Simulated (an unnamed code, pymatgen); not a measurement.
## As3P: how the pattern answers P on site 3 exchanged with As on site 1

Space group C2/m (no. 12), a = 9.7918 Å, b = 8.8131 Å, c = 5.8029 Å, β = 90.92°.

```
site  atom       x       y       z
  8j    As  0.6461  0.1376  0.7525
  4i    As  0.1390       0  0.2518
  4i     P  0.2874       0  0.5680
```

A made-up structure: cell and coordinates come from a r2SCAN relaxation of a made-up starting structure.

Simulated with pymatgen: kinematic powder X-ray diffraction, neutral independent atoms without anomalous dispersion, Lorentz-polarisation factor of an unpolarised beam without monochromator; isotropic B of 0.71 Å² (As) and 1.01 Å² (P).

Radiation: Cu Kα1 X-rays, λ = 1.54056 Å; lines of intensity 0.1 or more. Sites are counted in the order of the table. The series: P on site 3 exchanged with As on site 1. At x = 0.4 the mixed sites hold 0.8 As, 0.2 P (multiplicity 8); 0.6 P, 0.4 As (multiplicity 4), and the other members scale with x.

Line positions don't change along the series; relative intensities do.

```
2θ (°)     hkl  x = 0   0.05    0.2    0.4
 13.51     110    5.5    5.5    5.3    5.0
 15.26     001    4.8    5.6    8.7   14.2
 18.11     200   26.8   28.3   33.5   42.0
 20.14     020   21.8   23.7   30.2   41.0
 20.32  1 1 -1  100.0  100.0  100.0  100.0
 20.54     111   82.0   80.5   75.8   69.2
 23.57  2 0 -1    3.5    2.8    1.2   <0.1
 23.95     201   16.6   16.7   17.1   17.6
 25.36     021    3.0    3.5    5.4    8.9
 27.21     220    3.4    4.0    5.9    9.3
 29.16     310    4.9    5.0    5.5    6.2
 30.80     002   44.5   43.9   42.2   39.7
 31.19  2 2 -1   32.8   34.6   40.6   50.3
 31.49     221   12.0   11.8   11.0    9.9
 31.78     130   27.5   27.3   26.9   26.3
 32.85  3 1 -1    8.2    8.1    7.8    7.4
 33.28     311   16.6   17.6   20.7   25.6
 33.62  1 1 -2    1.4    1.5    1.7    2.1
 33.90     112    0.4    0.6    1.4    3.1
```

Among lines that reach an intensity of 2 and stay in both lists, at x = 0.4 112 rises most in proportion (0.4 to 3.1) and 221 falls most (12.0 to 9.9). Each list is scaled to its own strongest line, so a change of that line moves all others; ratios of lines are what counts.

The contrast between P and As is 18 electrons for X-rays and 1.45 fm for neutrons (5.13 and 6.58 fm).

**Question.** A further sample has I(112) = 1.72 and I(221) = 10.72. What is x?

The ratio I(112)/I(221) runs 0.036 at 0, 0.052 at 0.05, 0.126 at 0.2, 0.310 at 0.4. The sample's 0.160 interpolates to 0.254 on a logarithmic scale of the ratio; the value used was 0.25.

The same ends with neutrons of λ = 1 Å (no thermal factor), 2θ from 1° to 25°, the lines of either list (24 at most); a dash means under 0.1:

| 2θ (°) | hkl | x = 0 | 0.4 |
| --- | --- | --- | --- |
| 8.76 | 110 | 9.1 | 9.0 |
| 9.89 | 001 | 15.8 | 21.3 |
| 11.72 | 200 | 45.9 | 53.6 |
| 13.03 | 020 | 41.1 | 50.9 |
| 13.15 | 1 1 -1 | 100.0 | 100.0 |
| 13.29 | 111 | 66.0 | 61.0 |
| 15.24 | 2 0 -1 | 0.4 | - |
| 15.48 | 201 | 27.8 | 28.7 |
| 16.38 | 021 | 12.9 | 17.1 |
| 17.56 | 220 | 13.2 | 17.4 |
| 18.81 | 310 | 13.1 | 14.3 |
| 19.85 | 002 | 51.9 | 49.7 |
| 20.10 | 2 2 -1 | 70.2 | 81.5 |
| 20.29 | 221 | 10.3 | 9.3 |
| 20.47 | 130 | 35.5 | 35.0 |
| 21.15 | 3 1 -1 | 9.6 | 9.2 |
| 21.42 | 311 | 40.2 | 46.5 |
| 21.64 | 1 1 -2 | 5.3 | 6.1 |
| 21.82 | 112 | 4.4 | 6.8 |
| 22.74 | 1 3 -1 | 6.8 | 6.6 |
| 22.82 | 131 | 14.9 | 15.9 |
| 22.95 | 2 0 -2 | - | 0.3 |
| 23.28 | 202 | 2.1 | 2.0 |
| 23.57 | 400 | 29.2 | 28.0 |

Measured cost of this study's runs, whether or not they are used above (As3P), all on 4 threads of Arm Neoverse V2, shared host:

| program | run | level | atoms | k-mesh | cutoff | runs | wall time |
| --- | --- | --- | --- | --- | --- | --- | --- |
| pymatgen | X-ray powder pattern | – | – | – | – | 5 | 1.1 s each |
| pymatgen | neutron powder pattern | – | – | – | – | 2 | 1.1 s each |
| unnamed code | cell relaxation | r2SCAN | 8 | 4×4×5 | 500 eV | 1 | 96 s |

[Logs are printed without paths, hosts, clocks, repeated set-up lines and the standing remarks that a program may print on its own settings, such as how far it seeks lower states.]

[A formula made up here can match a known compound.]
